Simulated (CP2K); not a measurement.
**NEXAFS of ethylene sulfite from linear-response TDDFT**

Where do the core excitations of ethylene sulfite lie (C K edge), and which settings decide that?

Program: CP2K 2026.2. Level of theory: linear-response TDDFT with core-valence separation, all-electron GAPW. Results are calculated unless marked as measured.

**1. The structure**

Bond lengths: O1–S2 1.498 Å, S2–O3 1.619 Å, O3–C4 1.423 Å, C4–C5 1.507 Å, S2–O6 1.618 Å, C5–O6 1.423 Å, C4–H7 1.096 Å, C4–H8 1.093 Å, C5–H9 1.096 Å, C5–H10 1.093 Å. Angles: O1–S2–O3 106.6°, O1–S2–O6 106.8°, O3–S2–O6 96.5°, S2–O3–C4 109.5°, O3–C4–C5 104.4°, O3–C4–H7 108.5°, O3–C4–H8 110.4°, C5–C4–H7 111.8°, C5–C4–H8 112.4°, H7–C4–H8 109.1°, C4–C5–O6 104.0°, C4–C5–H9 112.0°, C4–C5–H10 112.4°, O6–C5–H9 108.7°.

**2. Relaxing the start structure**

The start structure is a rough guess, built from the bonding pattern.

run.inp reads:

```
&GLOBAL
  PROJECT mol
  RUN_TYPE GEO_OPT
  PRINT_LEVEL LOW
  PREFERRED_DIAG_LIBRARY SCALAPACK
&END GLOBAL
&MOTION
  &GEO_OPT
    OPTIMIZER BFGS
    MAX_ITER 60
    MAX_FORCE 6.0E-4
    MAX_DR 6.0E-3
    RMS_DR 3.0E-3
  &END GEO_OPT
&END MOTION
&FORCE_EVAL
  &DFT
    BASIS_SET_FILE_NAME BASIS_MOLOPT_UZH
    POTENTIAL_FILE_NAME POTENTIAL_UZH
    CHARGE 0
    &MGRID
      CUTOFF 320
      REL_CUTOFF 40
    &END MGRID
    &SCF
      EPS_SCF 1.0E-6
      MAX_SCF 60
    &END SCF
    &XC
      &XC_FUNCTIONAL PBE
      &END XC_FUNCTIONAL
    &END XC
  &END DFT
  &SUBSYS
    &CELL
      ABC 12 12 12
      PERIODIC XYZ
    &END CELL
    &TOPOLOGY
      &CENTER_COORDINATES
      &END CENTER_COORDINATES
    &END TOPOLOGY
    &COORD
      O     2.650500    0.145600   -0.284800
      S     1.441200   -0.532800   -0.851500
      O     0.639100   -1.172000    0.400600
      C    -0.673300   -0.624900    0.453600
      C    -0.518300    0.776600   -0.079400
      O     0.365500    0.629200   -1.184800
      H    -1.328700   -1.231900   -0.181500
      H    -1.052300   -0.641400    1.479000
      H    -0.054600    1.445700    0.654700
      H    -1.469200    1.206000   -0.405900
    &END COORD
    &KIND O
      BASIS_SET TZV2P-MOLOPT-PBE-GTH-q6
      POTENTIAL GTH-PBE-q6
    &END KIND
    &KIND S
      BASIS_SET TZV2P-MOLOPT-PBE-GTH-q6
      POTENTIAL GTH-PBE-q6
    &END KIND
    &KIND C
      BASIS_SET TZV2P-MOLOPT-PBE-GTH-q4
      POTENTIAL GTH-PBE-q4
    &END KIND
    &KIND H
      BASIS_SET TZV2P-MOLOPT-PBE-GTH-q1
      POTENTIAL GTH-PBE-q1
    &END KIND
  &END SUBSYS
&END FORCE_EVAL
```

Command:

```sh
OMP_NUM_THREADS=2 cp2k.psmp -i run.inp -o run.out
```

Numbers of over 12 decimals in the logs are rounded to 6 here.

Log:

```text
 [... set-up and first SCF ...]
    17 DIIS/Diag.  0.13E-05    0.9     0.00000057       -72.0042949938 -8.53E-13
  *** SCF run converged in    17 steps ***
  Electronic density on regular grids:        -35.9999999957        0.0000000043
  Core density on regular grids:               35.9999999980       -0.0000000020
  Total charge density on r-space grids:        0.0000000023
  Total charge density g-space grids:           0.0000000023
  Overlap energy of the core charge distribution:               1.23172e-06
[...]
Total charge density on r-space grids:        0.0000001026
  Total charge density g-space grids:           0.0000001026
  Overlap energy of the core charge distribution:               1.25291e-06
  Self energy of the core charge distribution:               -181.086584
  Core Hamiltonian energy:                                     51.371943
  Hartree energy:                                              75.431039
  Exchange-correlation energy:                                -17.730700
  Total energy:                                               -72.014300
 ENERGY| Total FORCE_EVAL ( QS ) energy [hartree]            -72.014300
```

Run time: 10 min. Hardware: 2 threads of Arm Neoverse V2, shared host; peak memory 0.99 GiB; 17 min of CPU time.

The optimisation converged. Bond lengths (Å): O1–S2 1.458, S2–O3 1.674, S2–O6 1.664, O3–C4 1.456, C4–C5 1.523, C5–O6 1.459, C–H 1.095 to 1.099.

**3. C K edge, PBEh(45%), aug-cc-pVDZ**

One atom of each bonding pattern is excited: C4 (bonded to C, O and 2 H). In this conformer some atoms with the same bonds differ in their surroundings; their lines aren't computed.

run.inp reads:

```
&GLOBAL
  PROJECT mol
  RUN_TYPE ENERGY
  PRINT_LEVEL LOW
  PREFERRED_DIAG_LIBRARY SCALAPACK
&END GLOBAL
&FORCE_EVAL
  &DFT
    BASIS_SET_FILE_NAME EMSL_BASIS_SETS
    POTENTIAL_FILE_NAME POTENTIAL
    AUTO_BASIS RI_XAS MEDIUM
    CHARGE 0
    &MGRID
      CUTOFF 300
      REL_CUTOFF 50
      NGRIDS 5
    &END MGRID
    &QS
      METHOD GAPW
    &END QS
    &POISSON
      PERIODIC NONE
      PSOLVER WAVELET
    &END POISSON
    &SCF
      SCF_GUESS ATOMIC
      EPS_SCF 1.0E-07
      MAX_SCF 60
    &END SCF
    &XC
      &XC_FUNCTIONAL
        &HYB_GGA_XC_PBEH
          _BETA 0.45
        &END HYB_GGA_XC_PBEH
      &END XC_FUNCTIONAL
      &HF
        FRACTION 0.45
        &MEMORY
          MAX_MEMORY 3600
        &END MEMORY
      &END HF
    &END XC
    &XAS_TDP
      &DONOR_STATES
        DEFINE_EXCITED BY_INDEX
        ATOM_LIST 4
        STATE_TYPES 1s
        N_SEARCH 10
        LOCALIZE
      &END DONOR_STATES
      TAMM_DANCOFF T
      N_EXCITED 30
      GRID C 150 200
      &KERNEL
        RI_REGION 3
        &XC_FUNCTIONAL
          &HYB_GGA_XC_PBEH
            _BETA 0.45
          &END HYB_GGA_XC_PBEH
        &END XC_FUNCTIONAL
        &EXACT_EXCHANGE
          FRACTION 0.45
        &END EXACT_EXCHANGE
      &END KERNEL
    &END XAS_TDP
    &LOCALIZE
    &END LOCALIZE
  &END DFT
  &SUBSYS
    &CELL
      ABC 13 13 13
      PERIODIC NONE
    &END CELL
    &TOPOLOGY
      &CENTER_COORDINATES
      &END CENTER_COORDINATES
    &END TOPOLOGY
    &COORD
      O     2.541262   -0.002134   -0.369723
      S     1.403648   -0.674344   -0.985846
      O     0.494504   -1.337434    0.253311
      C    -0.668349   -0.530255    0.593560
      C    -0.470360    0.801688   -0.118477
      O     0.226127    0.443840   -1.349163
      H    -1.565294   -1.058823    0.242420
      H    -0.697669   -0.423432    1.685114
      H     0.146645    1.501235    0.462469
      H    -1.410515    1.279660   -0.413664
    &END COORD
    &KIND O
      BASIS_SET aug-cc-pVDZ
      POTENTIAL ALL
    &END KIND
    &KIND S
      BASIS_SET aug-cc-pVDZ
      POTENTIAL ALL
    &END KIND
    &KIND C
      BASIS_SET aug-cc-pVDZ
      POTENTIAL ALL
    &END KIND
    &KIND H
      BASIS_SET aug-cc-pVDZ
      POTENTIAL ALL
    &END KIND
  &END SUBSYS
&END FORCE_EVAL
```

Log:

```text
[banner, memory and clock lines left out]
 [... set-up lines ...]
 [... banner ...]
 TOTAL NUMBERS AND MAXIMUM NUMBERS
  Total number of            - Atomic kinds:                                   4
                             - Atoms:                                         10
                             - Shell sets:                                    68
                             - Shells:                                        76
                             - Primitive Cartesian functions:                137
                             - Cartesian basis functions:                    190
                             - Spherical basis functions:                    178
  Maximum angular momentum of the orbital basis functions:                     2
 SCF PARAMETERS         Density guess:                                    ATOMIC
                        max_scf:                                              60
                        max_scf_history:                                       0
                        max_diis:                                              4
                        eps_scf:                                        1.00E-07
                        eps_scf_history:                                0.00E+00
                        eps_diis:                                       1.00E-01
                        eps_eigval:                                     1.00E-05
                        level_shift [a.u.]:                             0.000000
                        Mixing method:                           DIRECT_P_MIXING
                        No outer SCF
 Extrapolation method: initial_guess
 Number of electrons:                                                         56
 Number of occupied orbitals:                                                 28
 Number of molecular orbitals:                                                28
 Number of orbital functions:                                                178
 Number of independent orbital functions:                                    178
 SCF WAVEFUNCTION OPTIMIZATION
  Step     Update method      Time    Convergence         Total energy    Change
     1 P_Mix/Diag. 0.40E+00   13.2     0.40872079      -703.6380039021 -7.04E+02
     2 P_Mix/Diag. 0.40E+00    2.5     0.26026099      -702.8040321362  8.34E-01
     3 P_Mix/Diag. 0.40E+00    2.6     0.16449798      -702.4227850238  3.81E-01
     4 P_Mix/Diag. 0.40E+00    2.5     0.10228992      -702.2394465846  1.83E-01
     5 P_Mix/Diag. 0.40E+00    2.5     0.06361745      -702.1462890463  9.32E-02
     6 DIIS/Diag.  0.37E-02    2.5     0.04236483      -702.0966501024  4.96E-02
     7 DIIS/Diag.  0.13E-02    2.5     0.00214533      -702.0315333826  6.51E-02
     8 DIIS/Diag.  0.29E-03    2.5     0.00025340      -702.0315394501 -6.07E-06
     9 DIIS/Diag.  0.55E-03    2.5     0.00088215      -702.0315393821  6.80E-08
    10 DIIS/Diag.  0.28E-03    2.4     0.00008773      -702.0315400789 -6.97E-07
    11 DIIS/Diag.  0.43E-04    2.4     0.00002191      -702.0315401129 -3.40E-08
    12 DIIS/Diag.  0.23E-04    2.4     0.00000813      -702.0315401151 -2.21E-09
    13 DIIS/Diag.  0.86E-05    2.5     0.00000296      -702.0315401155 -3.62E-10
    14 DIIS/Diag.  0.24E-05    2.5     0.00000139      -702.0315401156 -6.13E-11
    15 DIIS/Diag.  0.27E-05    2.5     0.00000111      -702.0315401156 -8.30E-12
    16 DIIS/Diag.  0.13E-05    2.6     0.00000041      -702.0315401156 -2.16E-12
    17 DIIS/Diag.  0.24E-06    2.6     0.00000018      -702.0315401156 -1.48E-12
    18 DIIS/Diag.  0.27E-06    2.5     0.00000009      -702.0315401156  3.41E-13
  *** SCF run converged in    18 steps ***
  Electronic density on regular grids:        -39.8211181416       16.1788818584
  Core density on regular grids:               56.0000000000       -0.0000000000
  Hard and soft densities (Lebedev):         -178.4946434552     -162.3157611890
  Total Rho_soft + Rho1_hard - Rho1_soft      -56.0000004078
  Total charge density (r-space):              -0.0000004078
  Total Rho_soft + Rho0_soft (g-space):        -0.0000003201
  Overlap energy of the core charge distribution:               3.7139e-06
  Self energy of the core charge distribution:               -454.541242
  Core Hamiltonian energy:                                   -260.395693
  Hartree energy:                                             135.062976
  Exchange-correlation energy:                                -12.411561
  Hartree-Fock Exchange energy:                               -27.671509
  GAPW| Exc from hard and soft atomic rho1:                   -23.319704
  GAPW| local Eh = 1 center integrals:                        -58.754811
  Total energy:                                              -702.031540
  !===========================================================================!
  !                              XAS TDP                                      !
  !    Starting TDDFPT driven X-rays absorption spectroscopy calculations     !
  !===========================================================================!
  # Create and initialize the XAS_TDP environment
 LOCALIZE| The spread relative to a set of orbitals is computed
 LOCALIZE| Orbitals to be localized: Those with index between          1 and       10
 LOCALIZE| Spread defined by the Berry phase operator
 LOCALIZE| Optimal unitary transformation generated by Jacobi algorithm
  XAS_TDP| Reference calculation: Restricted Closed-Shell Kohn-Sham
  XAS_TDP| Tamm-Dancoff Approximation (TDA): On
  XAS_TDP| Transition Dipole Representation: VELOCITY
  XAS_TDP| EPS_PGF_XAS: 1.0E-05 (= EPS_PGF_ORB)
  XAS_TDP| EPS_FILTER: 1.0E-10
  XAS_TDP| Radial Grid(s) Info: Kind,  na,  nr
                                   C, 150, 200
  XAS_TDP| RI Region's Radius:  3.00 Ang
  XAS_TDP| XC Kernel Functional(s) used for the kernel:
 [... set-up lines ...]
  XAS_TDP| Exact Exchange Kernel: Yes
  EXACT_EXCHANGE| Scale: 0.450
  EXACT_EXCHANGE| Potential : Coulomb
  EXACT_EXCHANGE| EPS_SCREENING: 1.0E-08
  XAS_TDP| Overlap matrix occupation:  1.00
  # Localizing core orbitals for better identification
    Spread Functional     sum_in -w_i ln(|z_in|^2)    sum_in w_i(1-|z_in|^2)
                          sum_in w_i(1-|z_in|^2)/n
    Initial Spread (Berry) :                 2.0958001557        2.0855683629
                                             0.2085568363
    Localization by iterative Jacobi rotation
    Localization  for spin   1 converged in   2104 iterations
    Spread Functional     sum_in -w_i ln(|z_in|^2)    sum_in w_i(1-|z_in|^2)
                          sum_in w_i(1-|z_in|^2)/n
    Total Spread (Berry) :                   1.1627867576        1.1607566322
                                             0.1160756632
  # Diagonalize localized MOs wrt the KS matrix in the subspace of each excited
    atom for better donor state identification.
  # Assign the relevant subset of the   10  lowest energy MOs to excited atoms
                    Associated    Associated        Distance to   MO spread (Ang^2)
  Spin  MO index    atom index     atom kind    MO center (Ang)   -w_i ln(|z_ij|^2)
     1         6             4             C          9.035E-05           2.755E-02
  # Integrating the xc kernel on the atomic grids ...
      Excited atom, natoms in RI_REGION:
                 4                    9
  # Computing the RI 3-center Coulomb integrals ...
  # Computing the RI 3-center Exchange integrals for batch    1(/   1) of 1 atoms of kind: C
  # Start of calculations for donor state of type 1s for atom   4 of kind C
    The following localized MO(s) have been associated with the donor state(s)
    based on the overlap with the components of a minimal STO basis:
                                             Spin   MO index     overlap(sum)
                                                1          6          0.99338
    The next best overlap for spin 1 is 0.00000 for MO with index    1
    Mulliken population analysis retricted to the associated MO(s) yields:
                                                  Spin  MO index     charge
                                                     1         6      0.993
    Calculations done:
    First singlet XAS excitation energy (eV):                284.761586
  !===========================================================================!
  !     End of TDDFPT driven X-rays absorption spectroscopy calculations      !
  !===========================================================================!
 ENERGY| Total FORCE_EVAL ( QS ) energy [hartree]           -702.031540
```

Wall time 62 s (2 threads); peak memory 1.9 GiB; 1.7 min of CPU time.

178 basis functions. The leading line of an atom is its first one with 35 % of the strongest within 2.5 eV of its lowest line over the strength cut. The first lines with a strength over 0.0015, states within 0.01 eV together:

```
                       atom  energy (eV)  states  strength, one atom
C4 (bonded to C, O and 2 H)       284.76       1              0.0448
                                  285.72       1              0.0110
                                  286.24       1              0.0197
                                  286.31       1              0.0067
                                  287.66       1              0.0077
                                  287.79       1              0.0022
                                  288.15       1              0.0061
```

On this uncorrected scale the thresholds (GW2X ionisation energy less its shift, from the run below) lie at C4 288.2 eV; lines above them are discretised continuum.

Broadened with Gaussians of full width 0.5 eV, alike atoms added (oscillator strength per eV; rows of zeros left out):

```
E (eV)    sum
284.25  0.005
284.50  0.039
284.75  0.084
285.00  0.045
285.25  0.008
285.50  0.013
285.75  0.023
286.00  0.032
286.25  0.050
286.50  0.026
286.75  0.004
287.00  0.001
287.25  0.003
287.50  0.013
287.75  0.020
288.00  0.024
288.25  0.031
288.50  0.035
288.75  0.049
289.00  0.041
289.25  0.019
289.50  0.010
289.75  0.007
290.00  0.006
290.25  0.009
290.50  0.014
290.75  0.026
291.00  0.042
291.25  0.028
291.50  0.008
291.75  0.003
292.00  0.005
292.25  0.006
292.50  0.006
292.75  0.007
293.00  0.009
293.25  0.011
```

**4. GW2X correction, C K edge**

Changed: GW2X switched on. The orbitals of the earlier run with this functional and basis are copied in, so most of the SCF is skipped.

run.inp, as its differences from that of step 3:

```diff
@@ -25,3 +25,3 @@
     &SCF
-      SCF_GUESS ATOMIC
+      SCF_GUESS RESTART
       EPS_SCF 1.0E-07
@@ -64,2 +64,4 @@
       &END KERNEL
+      &GW2X
+      &END GW2X
     &END XAS_TDP
```

Log:

```text
 [... SCF ...]
 Total energy:                                              -702.031540
 [...]
  # Start of calculations for donor state of type 1s for atom   4 of kind C
    The following localized MO(s) have been associated with the donor state(s)
    based on the overlap with the components of a minimal STO basis:
                                             Spin   MO index     overlap(sum)
                                                1          6          0.99338
    The next best overlap for spin 1 is 0.00000 for MO with index    1
    Mulliken population analysis retricted to the associated MO(s) yields:
                                                  Spin  MO index     charge
                                                     1         6      0.993
    - GW2X correction for donor MO with spin  1 and MO index    6:
                             iteration                convergence (eV)
                                     1                       11.461045
                                     2                        1.312973
                                     3                        0.008461
      Final GW2X shift for this donor MO (eV):   6.303781
    Calculations done:
    First singlet XAS excitation energy (eV):                291.065365
    Ionization potentials for XPS (GW2X):                    294.527208
  !===========================================================================!
  !     End of TDDFPT driven X-rays absorption spectroscopy calculations      !
  !===========================================================================!
 ENERGY| Total FORCE_EVAL ( QS ) energy [hartree]           -700.121009
```

It took 21 s on 2 threads; peak memory 1.8 GiB.

The closing ENERGY line (-700.121 Ha) differs from the SCF total energy (-702.032 Ha); it is printed after the GW2X step and isn't used here.

Against PBEh(45%) in aug-cc-pVDZ, the leading line moves by +6.30 eV, to 291.06 eV.

```csv
atom,GW2X shift (eV),core ionisation energy (eV),leading line (eV),term value (eV)
C4,6.30,294.53,291.06,3.47
```

**5. Another functional, C K edge**

Changed: functional from PBEh(45%) to PBE.

run.inp, as its differences from that of step 3:

```diff
@@ -31,12 +31,5 @@
       &XC_FUNCTIONAL
-        &HYB_GGA_XC_PBEH
-          _BETA 0.45
-        &END HYB_GGA_XC_PBEH
+        &PBE
+        &END PBE
       &END XC_FUNCTIONAL
-      &HF
-        FRACTION 0.45
-        &MEMORY
-          MAX_MEMORY 3600
-        &END MEMORY
-      &END HF
     &END XC
@@ -56,9 +49,5 @@
         &XC_FUNCTIONAL
-          &HYB_GGA_XC_PBEH
-            _BETA 0.45
-          &END HYB_GGA_XC_PBEH
+          &PBE
+          &END PBE
         &END XC_FUNCTIONAL
-        &EXACT_EXCHANGE
-          FRACTION 0.45
-        &END EXACT_EXCHANGE
       &END KERNEL
```

Log:

```text
 [... SCF ...]
 Total energy:                                              -701.978941
 [...]
  # Start of calculations for donor state of type 1s for atom   4 of kind C
    The following localized MO(s) have been associated with the donor state(s)
    based on the overlap with the components of a minimal STO basis:
                                             Spin   MO index     overlap(sum)
                                                1          6          0.99065
    The next best overlap for spin 1 is 0.00000 for MO with index    1
    Mulliken population analysis retricted to the associated MO(s) yields:
                                                  Spin  MO index     charge
                                                     1         6      0.990
    Calculations done:
    First singlet XAS excitation energy (eV):                269.924582
  !===========================================================================!
  !     End of TDDFPT driven X-rays absorption spectroscopy calculations      !
  !===========================================================================!
 ENERGY| Total FORCE_EVAL ( QS ) energy [hartree]           -701.978941
```

Elapsed: 44 s, on 2 threads; peak memory 1.2 GiB; 69 s of CPU time.

Against PBEh(45%) in aug-cc-pVDZ, the leading line moves by -14.83 eV, to 269.93 eV; the strength of C4's goes from 0.0448 to 0.0030, so the two may not be the same state.

(Part 1 of 2 ends here.)

[Banner, clock and machine lines of the logs are left out without a mark of their own.]

[Logs are printed without paths, hosts, clocks, repeated set-up lines and the standing remarks that a program may print on its own settings, such as how far it seeks lower states.]

[Hosts, paths, dates, database ids (printed as entryN), source tags and the programs' standing remarks are cut or masked in the printed files.]
